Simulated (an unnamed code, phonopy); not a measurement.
Computed results, one entry a study.

```cif
data_tcsn
_symmetry_space_group_name_H-M 'Pm-3m'
_symmetry_Int_Tables_number 221
_cell_length_a 3.2212
_cell_length_b 3.2212
_cell_length_c 3.2212
_cell_angle_alpha 90.000
_cell_angle_beta 90.000
_cell_angle_gamma 90.000
_cell_volume 33.42
loop_
_atom_site_label
_atom_site_type_symbol
_atom_site_symmetry_multiplicity
_atom_site_Wyckoff_symbol
_atom_site_fract_x
_atom_site_fract_y
_atom_site_fract_z
_atom_site_occupancy
Sn1 Sn 1 a 0.00000 0.00000 0.00000 1
Tc1 Tc 1 b 0.50000 0.50000 0.50000 1
_calc_subject 'TcSn (hypothetical, Pm-3m): phonons against volume'
_calc_method 'DFT PBEsol, scalar-relativistic, plane waves, PAW'
_calc_program 'unnamed code and phonopy 4.10.0'
_calc_settings_of_one_run 'cutoff 500 eV, 16×16×16 k-mesh, Methfessel-Paxton occupations, smearing width 0.2 eV, 4×4×4 q-mesh'
_calc_cost '15 runs, 56 min in all on 4 threads of Arm Neoverse V2, shared host (the runs of this entry)'
_calc_notes 'The structure was built from a prototype and need not be the compound’s stable phase. The program’s warnings: eigensolver not converged. The fit leaves out the electrons’ free energy, which adds to C_P and to the expansion of a metal at high temperature.'
_calc_volume_expansion_coefficient_at_300_k '35.52 1e-6/K'
_calc_isothermal_bulk_modulus_at_300_k '180.7 GPa'
_calc_c_p_at_300_k '24.71 J/mol-atom/K'
_calc_grueneisen_parameter_at_300_k '2.721'
_calc_mean_mode_grueneisen_parameter_at_300_k '2.71'
```

[Logs are printed without paths, hosts, clocks, repeated set-up lines and the standing remarks that a program may print on its own settings, such as how far it seeks lower states.]

[Hosts, paths, dates, database ids (printed as entryN), source tags and the programs' standing remarks are cut or masked in the printed files.]

[A step with changed settings may run another functional than the one named; its input shows which.]
